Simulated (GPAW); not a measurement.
# Calculated records

Some values are withheld and marked by numbers in brackets.

## ZrGe2As4 monolayer in an electric field

The cell holds 7 atoms: 4 As, 2 Ge and 1 Zr. Its edges and angles: a = 3.876 Å, b = 3.876 Å, c = 28.231 Å, α = 90.0°, β = 90.0°, γ = 120.0°. Vacuum lies along c.

```xyz
7
Lattice="3.8764 0.0000 0.0000 -1.9382 3.3571 0.0000 0.0000 0.0000 28.2306" Properties=species:S:1:pos:R:3
As    0.0000    0.0000    9.0000
Ge    0.0000    2.2380   10.1196
As    0.0000    2.2380   12.5725
Zr    0.0000    0.0000   14.1153
As    0.0000    2.2380   15.6582
Ge    0.0000    2.2380   18.1110
As    0.0000    0.0000   19.2306
```

```
method                                         : GPAW, PAW setups; slab in vacuum (and 2 further levels or steps)
program                                        : GPAW 26.7.0
settings of one run                            : mode pw, cutoff 400 eV, PBE, k mesh (9, 9), fermi-dirac smearing, smearing width 0.05 eV, nbands 200, dipole on, probe 6.8 Å, vac 9 Å
cost                                           : 10 runs, 73 min in all on 1 thread of Arm Neoverse V1, shared host (the runs of this entry)
notes                                          : The layer’s cell and atoms come from the relaxation; spin-orbit coupling and temperature are left out.
work function, upper and lower face            : 5.076 and 5.085 eV
dipole along the normal                        : 0.0022 e Å, near the numerical noise
induced dipole per field                       : [1]
out-of-plane polarisability per area, α/(ε0 A) : 12.4 Å
```

Q: Give the missing entries.

[1] induced dipole per field (ZrGe2As4 monolayer): 0.893 e Å per V/Å. The field induces 0.893 e Å per V/Å, a polarisable thickness α/(ε0 A) of 12.4 Å beside 10.2 Å between the outermost nuclei. A perfect conductor would give the distance between its two image planes; a dielectric of thickness t gives t(1 - 1/ε).

[Logs are printed without paths, hosts, clocks, repeated set-up lines and the standing remarks that a program may print on its own settings, such as how far it seeks lower states.]

[Hosts, paths, dates, database ids (printed as entryN), source tags and the programs' standing remarks are cut or masked in the printed files.]
